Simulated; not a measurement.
# k-point convergence of GW for ZrSe2 (2H monolayer)

Wanted: mesh convergence of the gap correction in ZrSe2 (2H monolayer).

Program: an electronic-structure code. Level of theory: G0W0 on PBE, plane waves, PAW; PAW set soft_1. Results are calculated unless marked as measured.

### Step 1. The starting structure

The cell holds 3 atoms: 1 Zr and 2 Se. Cell: a = 3.706 Å, b = 3.706 Å, c = 29.900 Å, α = 90.0°, β = 90.0°, γ = 120.0°. Vacuum lies along c.

The structure was relaxed with PBE. The runs that relaxed it are not among those shown. The Coulomb interaction is cut off across the vacuum.

### Step 2. The 3×3×1 mesh

Now the one-shot GW correction: screening in the RPA, then the self-energy of the levels asked for. This step takes PAW set soft_1 files.

input.yaml

```yaml
crystal:
  lattice:
    - [3.706453634, 0.0, 0.0]
    - [-1.853226817, 3.209883005, 0.0]
    - [0.0, 0.0, 29.9]
  atoms:
    - { symbol: Zr, position: [0.3333333333, 0.6666666667, 0.5] }
    - { symbol: Se, position: [0.6666666667, 0.3333333333, 0.5564375631] }
    - { symbol: Se, position: [0.6666666667, 0.3333333333, 0.4435624369] }
  periodic: [true, true, false]
kpoints:
  mp_grid: { grid: [3, 3, 1] }
hamiltonian:
  xc: pbe
  pseudopotentials: { kind: paw, paw: { folder: soft_1 } }
scf:
  occupations: { method: fixed }
gw:
  n_empty_bands: 320
  ecut_chi: 54.0
  qp_bands: [v2, c2]
  qp_kpoints: band_edges
  screening: { model: contour_deformation }
```

The run is started by

```bash
$ dft run input.yaml --threads 4 --pin off --max-ram 17510MiB --backend cpu --events-out ev --progress --plain --runs-dir out
```

Numbers of over 12 decimals in the logs are rounded to 6 here.

The log of the run:

```text
Engine: dft, aarch64-unknown-linux-gnu
Pseudopotentials: kind: paw
Pseudopotential: Zr, paw, valence charge 12, recommended cutoff 420 eV (normal), soft_1/Zr.paw
Pseudopotential: Se, paw, valence charge 16, recommended cutoff 420 eV (normal), soft_1/Se.paw
Functional definition: PBE
  parameter kappa = 0.804
  parameter beta = 0.066725
  exchange = pbe_x(kappa = kappa, mu = beta*pi^2/3)
  correlation = pbe_c(beta = beta)
Crystal: 3 atoms, lattice volume = 355.729 Å³
Basis set: ecut = 420 eV, 6999 PW (Γ)
Bands: 27, of which v1, the nominal top of the filled ones, is band 22 counted from 1 (21 counted from 0)
Symmetry: 12 space group operations
Space group: P-6m2 (ITA 187), of the structure as read, at distance tolerance 7.1e-5 Å
k-points: 3 of 9 (time reversal used)
Non-local potential: Zr, projectors of the file, l = 0: 3, l = 1: 2, l = 2: 2, l = 3: 1
Non-local potential: Se, projectors of the file, l = 0: 2, l = 1: 2, l = 2: 3, l = 3: 1
PAW form: soft (Blöchl's): semilocal exchange-correlation on the pseudo side does not see the compensation charge
PAW one-centre angular grid: Zr, 590 points (default); XC on 64 Gauss nodes
PAW one-centre angular grid: Se, 590 points (default); XC on 64 Gauss nodes
Initial density: superposition of atomic densities (neutral atoms: chi_scale 0, normalization atom)
Initial wavefunctions: pseudopotential atomic-orbital guess
Functional: x = pbe(κ = 0.804, μ = 0.219515), c = pbe(β = 0.066725)
SCF iter   1: F=—  HF=-15126.089500 eV  |F-HF|=—  |Δ(HF+E_count)|=         —  Δρ=1.80e-2  dr2=1.84e0  ethr=3.10e-3  ⟨swp⟩=6.7  Hψ=344  notcnv=0  defer=9
preconditioner: auto → Resta (q_TF=auto, 1.926 Å⁻¹)  ε∞=1.9  [insulator: Δε(μ)=1.532 eV  Ē_g=8.161 eV  n_scr=18 (ndim 8)  ℏωp=7.9 eV  f_vac=0.757  ε∞_Penn≈1.9  vacuum switching on, ρ_ref=4.8e-3 e/Å³]
SCF iter   2: F=—  HF=-15125.688418 eV  |F-HF|=—  |Δ(HF+E_count)|=   4.01e-1  Δρ=9.19e-3  dr2=6.14e-1  ethr=3.10e-3  ⟨swp⟩=4.7  Hψ=197  notcnv=0  defer=8
SCF iter   3: F=—  HF=-15125.642039 eV  |F-HF|=—  |Δ(HF+E_count)|=   4.64e-2  Δρ=5.92e-3  dr2=2.82e-1  ethr=1.40e-3  ⟨swp⟩=3.7  Hψ=125  notcnv=0  defer=7
SCF iter   4: F=—  HF=-15125.604415 eV  |F-HF|=—  |Δ(HF+E_count)|=   3.76e-2  Δρ=2.03e-3  dr2=1.08e-2  ethr=6.41e-4  ⟨swp⟩=3.0  Hψ=136  notcnv=0  defer=8
SCF iter   5: F=—  HF=-15125.604735 eV  |F-HF|=—  |Δ(HF+E_count)|=   3.20e-4  Δρ=2.73e-4  dr2=5.34e-4  ethr=2.45e-5  ⟨swp⟩=3.0  Hψ=139  notcnv=0  defer=8
SCF iter   6: F=—  HF=-15125.604839 eV  |F-HF|=—  |Δ(HF+E_count)|=   1.04e-4  Δρ=1.13e-4  dr2=2.46e-5  ethr=1.21e-6  ⟨swp⟩=3.0  Hψ=161  notcnv=0  defer=8
SCF iter   7: F=—  HF=-15125.604852 eV  |F-HF|=—  |Δ(HF+E_count)|=   1.32e-5  Δρ=2.53e-5  dr2=1.24e-6  ethr=5.59e-8  ⟨swp⟩=4.0  Hψ=182  notcnv=0  defer=8
SCF iter   8: F=—  HF=-15125.604851 eV  |F-HF|=—  |Δ(HF+E_count)|=   5.25e-7  Δρ=8.41e-6  dr2=1.56e-7  ethr=2.83e-9  ⟨swp⟩=2.7  Hψ=159  notcnv=0  defer=8
SCF iter   9: F=-15125.604851 eV  HF=-15125.604851 eV  |F-HF|=1.55e-8  |Δ(HF+E_count)|=   1.94e-8  Δρ=2.46e-6  dr2=1.64e-8  ethr=2.27e-10  ⟨swp⟩=14.3  Hψ=385  notcnv=0
SCF 1 converged in 9 iterations: F = -15125.604851 eV  dr2 = 1.64e-8
[...]
NSCF: frozen V_eff on 3 k-points
G₀W₀ screening: q 1/3
[... further progress lines ...]
NSCF: frozen V_eff on 1 k-points
SCF converged after 9 iterations
Free energy (F): -15125.604851 eV
Harris-Foulkes:  -15125.604851 eV  (|F-HF|=1.55e-8)
Internal energy: -15125.604851 eV  (E = F + TS)
E sigma→0 (E₀):  -15125.604851 eV
Fermi energy:    -6.578020 eV
--- Per-component energies (eV) ---
  E_band       = -1525.966211
  E_kinetic    = 537.381169
  E_local      = -90395.445076  (includes V_loc(G=0)·N_el)
  E_nonlocal   = -635.317409
  E_hartree    = 44900.901503
  E_xc         = -325.513557
  E_vxc        = -364.222875  (∫ρ·V_xc dr)
  E_paw        = -7223.657957  (= ΣΔE_a)
  E_vpaw       = -470.180798  (= ΣTr[D̂ρ^β])
  E_aug_tail   = -0.000766  (compensation charges beyond the density's cutoff)
  E_ewald      = 38016.047242
  E_smearing   = -0.000000  (= −TS)
  E_closure    = -0.000000  (closes the sum)
  Σ components = -15125.604851   (vs F -15125.604851, Δ=0.00e0)
--- Band table (eV) ---
  k-point 0: bands = [... 18 lower, -7.4616, -6.6626, -6.5780, -6.5780, -4.2592, -2.7292, -2.7292, -2.5941, ... 1 higher]
  k-point 1: bands = [... 18 lower, -8.6278, -7.6062, -6.8636, -6.6205, -5.4331, -2.8595, -2.5764, -2.2216, ... 1 higher]
  k-point 2: bands = [... 18 lower, -8.7458, -8.5339, -7.7905, -6.8956, -4.7609, -3.4701, -1.7533, -1.7367, ... 1 higher]
--- G₀W₀: contour deformation, 7 samples at zero and on the imaginary axis and 1 off it, 9 q-points, 320 empty bands' worth ---
  eigenvalues of the whole cell's RPA ε∞ on this k-mesh (on a slab, of 1 + 4πα/V) = 1.1790, 3.7373, 3.7373; static W/v taken at q = 0 is 0.461356
  bands read: the sum over 342 bands ends inside a degenerate multiplet in 1 slot, whose members it reads at an even weight; the widest, k=0: bands 342 to 343 (counted from 1) at 1/2 each
  gw.qp_kpoints: band_edges: 3 of 3 stored k-points solved, in 1 pass; an edge of the gap read off the rows below is read off those points alone
    ik  band        ε_KS         Σx   Σc(E_QP)       V_xc       Z   E_QP_lin       E_QP  E_QP is
     0    21     -6.5780   -17.8056     1.8037   -15.8796  0.6805    -6.7013    -6.7004  root
     0    22     -6.5780   -17.8056     1.8037   -15.8796  0.6805    -6.7013    -6.7004  root
     0    23     -4.2592    -9.5400    -4.8298   -14.9314  0.6721    -3.6685    -3.6976  root
     0    24     -2.7292   -11.6810    -4.1057   -16.5203  0.6869    -1.9428    -1.9957  root
     1    21     -6.8636   -17.5148     2.0675   -15.1847  0.6772    -7.1314    -7.1262  root
     1    22     -6.6205   -16.9408     2.1153   -14.5546  0.6814    -6.8966    -6.8913  root
     1    23     -5.4331    -8.9811    -4.3646   -13.8658  0.6891    -4.8912    -4.9129  root
     1    24     -2.8595   -11.0095    -5.2542   -17.0450  0.7025    -1.9834    -2.0782  root
     2    21     -7.7905   -16.8614     2.5906   -13.8849  0.6179    -8.1409    -8.1764  root
     2    22     -6.8956   -17.5798     2.2000   -15.1447  0.6721    -7.1348    -7.1307  root
     2    23     -4.7609    -9.9171    -4.5712   -15.1180  0.6796    -4.0950    -4.1312  root
     2    24     -3.4701    -9.6855    -5.7144   -16.1336  0.7261    -2.6560    -2.7364  root
```

Wall time 29 s (4 threads of Arm Neoverse V2, shared host); peak memory 2.3 GiB; 1.8 min of CPU time.

Reading the cycles: dr2 is the Hartree energy of the density residual (eV), the measure of convergence; HF is the Harris–Foulkes estimate of the energy, which meets the free energy F at convergence.

This step gave:

| Property | Result |
| --- | --- |
| bands summed | 342 |
| plane waves in the screening matrix | 311 |
| q-points in the mesh | 9 |
| G0W0 gap on the mesh | 1.787 eV |
| k of the valence top | 0, 0, 0 |
| k of the conduction bottom | 0, 0.3333, 0 |
| starting gap on the mesh | 1.145 eV |
| Z at the valence top | 0.6805 |
| Z at the conduction bottom | 0.6891 |
| least direct G0W0 gap on the computed points | 1.978 eV |

The gap on the mesh goes from 1.14 eV to 1.79 eV, a correction of +0.64 eV. Between the two edge states, bare exchange in place of the xc potential would open the gap by 6.81 eV, and correlation takes back 6.17 eV.

### Step 3. The 6×6×1 mesh

Only the mesh changes. It samples the long-range screening, which converges on its own terms.

input.yaml, as its differences from that of step 2:

```diff
@@ -11,3 +11,3 @@
 kpoints:
-  mp_grid: { grid: [3, 3, 1] }
+  mp_grid: { grid: [6, 6, 1] }
 hamiltonian:
```

The log of the run:

```text
[...]
Crystal: 3 atoms, lattice volume = 355.729 Å³
Basis set: ecut = 420 eV, 6999 PW (Γ)
Bands: 27, of which v1, the nominal top of the filled ones, is band 22 counted from 1 (21 counted from 0)
[... 1 set-up line as in the run before ...]
[...]
k-points: 7 of 36 (time reversal used)
[...]
SCF iter   1: F=—  HF=-15126.157379 eV  |F-HF|=—  |Δ(HF+E_count)|=         —  Δρ=1.79e-2  dr2=1.84e0  ethr=3.10e-3  ⟨swp⟩=6.7  Hψ=811  notcnv=0  defer=17
[...]
SCF iter   8: F=-15125.675146 eV  HF=-15125.675146 eV  |F-HF|=9.81e-9  |Δ(HF+E_count)|=   9.54e-8  Δρ=4.80e-6  dr2=7.70e-8  ethr=2.27e-10  ⟨swp⟩=13.6  Hψ=1218  notcnv=0
SCF 1 converged in 8 iterations: F = -15125.675146 eV  dr2 = 7.70e-8
[...]
NSCF: frozen V_eff on 7 k-points
G₀W₀ screening: q 1/7
[... further progress lines ...]
SCF converged after 8 iterations
Free energy (F): -15125.675146 eV
[...]
0    22     -6.6003   -17.6389     1.5334   -15.8839  0.6985    -6.8248    -6.8218  root
     0    23     -4.2903    -9.5378    -4.7776   -14.9805  0.6749    -3.5726    -3.6251  root
     0    24     -2.7575   -11.7728    -3.9507   -16.5323  0.7043    -1.8790    -1.9487  root
     1    21     -7.0136   -17.5632     1.7437   -15.5674  0.6873    -7.2704    -7.2657  root
     1    22     -6.3892   -16.7815     1.9790   -14.3669  0.6999    -6.8385    -6.8248  root
     1    23     -4.7492    -9.8217    -4.5448   -15.0466  0.6858    -4.0203    -4.0690  root
     1    24     -2.8733   -11.0481    -4.0480   -15.9108  0.7136    -1.9908    -2.0586  root
[...]
3    24     -2.7818   -11.2413    -5.6823   -17.8060  0.6917    -1.7750    -1.8993  root ?
[...]
6    21     -7.7989   -16.9329     2.5897   -13.8987  0.6473    -8.2513    -8.2434  root
     6    22     -6.9168   -17.6493     2.1548   -15.1524  0.6778    -7.2683    -7.2590  root
     6    23     -4.8085    -9.9179    -4.5541   -15.1664  0.6875    -4.0628    -4.1141  root
     6    24     -3.5147    -9.7618    -5.5865   -16.1621  0.7532    -2.6404    -2.7009  root
[key lines of the parts left out:]
Fermi energy:    -6.379418 eV
```

Run time: 2 min. Hardware: 4 threads; peak memory 3.1 GiB; 7.6 min of CPU time.

This step gave:

| Quantity | Value |
| --- | --- |
| bands summed | 342 |
| plane waves in the screening matrix | 311 |
| q-points in the mesh | 36 |
| G0W0 gap on the mesh | 1.854 eV |
| k of the valence top | 0.1667, 0.1667, 0 |
| k of the conduction bottom | 0, -0.5, 0 |
| starting gap on the mesh | 0.9092 eV |
| Z at the valence top | 0.6979 |
| Z at the conduction bottom | 0.7079 |
| least direct G0W0 gap on the computed points | 2.146 eV |

Against the run with 3×3×1 mesh, 320 empty bands, screening to 54 eV, PAW set soft_1 files, the gap moves by +0.07 eV, while the start moved by −0.24 eV. A band edge is found at another k point on this mesh.

### Step 4. The 9×9×1 mesh

input.yaml, as its differences from that of step 3:

```diff
@@ -11,3 +11,3 @@
 kpoints:
-  mp_grid: { grid: [6, 6, 1] }
+  mp_grid: { grid: [9, 9, 1] }
 hamiltonian:
```

The log of the run:

```text
[...]
Crystal: 3 atoms, lattice volume = 355.729 Å³
Basis set: ecut = 420 eV, 6999 PW (Γ)
Bands: 27, of which v1, the nominal top of the filled ones, is band 22 counted from 1 (21 counted from 0)
[... 1 set-up line as in the run before ...]
[...]
k-points: 12 of 81 (time reversal used)
[...]
10    24     -3.1335   -10.1998    -5.6693   -16.7209  0.8570    -2.0006    -2.2816  root ?
    11    21     -7.8005   -16.9344     2.5827   -13.8994  0.6494    -8.2681    -8.2528  root
    11    22     -6.9183   -17.6585     2.1450   -15.1525  0.6820    -7.2893    -7.2793  root
    11    23     -4.8100    -9.9141    -4.5434   -15.1671  0.6916    -4.0472    -4.1004  root
    11    24     -3.5155    -9.7665    -5.5312   -16.1626  0.7041    -2.7096    -2.6506  root
[key lines of the parts left out:]
SCF converged after 9 iterations
Free energy (F): -15125.677123 eV
Fermi energy:    -6.308574 eV
```

Elapsed: 7.1 min, on 4 threads; peak memory 2.9 GiB.

This step gave:

```yaml
bands_summed: 342
plane_waves_in_the_screening_matrix: 311
g0w0_gap_on_the_mesh: 1.825 eV
k_of_the_valence_top: 0.1111, 0.1111, 0
k_of_the_conduction_bottom: 0, 0.4444, 0
starting_gap_on_the_mesh: 0.8244 eV
least_direct_g0w0_gap_on_the_computed_points: 2.185 eV
```

Against the run with 6×6×1 mesh, 320 empty bands, screening to 54 eV, PAW set soft_1 files, the gap moves by −0.03 eV, while the start moved by −0.08 eV. A band edge is found at another k point on this mesh.

### Step 5. The meshes together

Times are wall times on 4 threads of Arm Neoverse V2, shared host, good to a factor of about two.

| mesh | points | irreducible | start (eV) | G0W0 (eV) | shift (eV) | mean of 1 + 4πα/V (set by the cell height) | time |
| --- | --- | --- | --- | --- | --- | --- | --- |
| 3×3×1 | 9 | 3 | 1.145 | 1.787 | +0.643 | 2.88 | 29 s |
| 6×6×1 | 36 | 7 | 0.909 | 1.854 | +0.945 | 2.60 | 2 min |
| 9×9×1 | 81 | 12 | 0.824 | 1.825 | +1.001 | 2.50 | 7.1 min |

### Step 6. What came out

| Property | Result |
| --- | --- |
| 3×3×1 | 1.787 eV (shift +0.643) |
| 6×6×1 | 1.854 eV (shift +0.945) |
| 9×9×1 | 1.825 eV (shift +1.001) |
| settings | PBE start, 320 empty bands, 54 eV |

**Reading.** The shift is +0.64 eV on 3×3×1 and +1.00 eV on 9×9×1. On 9×9×1 the edges lie at (0.111, 0.111, 0.000) and (0.000, 0.444, 0.000), on 6×6×1 at (0.167, 0.167, 0.000) and (0.000, 0.500, 0.000), so these two shifts belong to different pairs of states. The mean of 1 + 4πα/V (set by the cell height) ranges from 2.50 to 2.88 and ends at 2.50; the coarsest mesh overstates it. The starting gap changes too, by 0.32 eV, since the meshes hold different points and converge the density differently. From 9 to 81 points the time grows 14-fold. Bands and cutoff are modest here, so the values stand off the basis limit. The mesh in the plane is coarse for a sheet; gap and any exciton binding can still move on denser ones. The many-body steps are scalar-relativistic: spin-orbit coupling is not in them.

[Paths, hosts, dates, memory and timing lines, banners, echoed tables and standing remarks are left out of the program output.]

[Logs are printed without paths, hosts, clocks, repeated set-up lines and the standing remarks that a program may print on its own settings, such as how far it seeks lower states.]

[Runs of the session that timed out or met a known fault of the program may be left out.]

[Cells called generated may have been cut or substituted from an entry of the Crystallography Open Database or the Materials Project.]

[Hosts, paths, dates, database ids (printed as entryN), source tags and the programs' standing remarks are cut or masked in the printed files.]
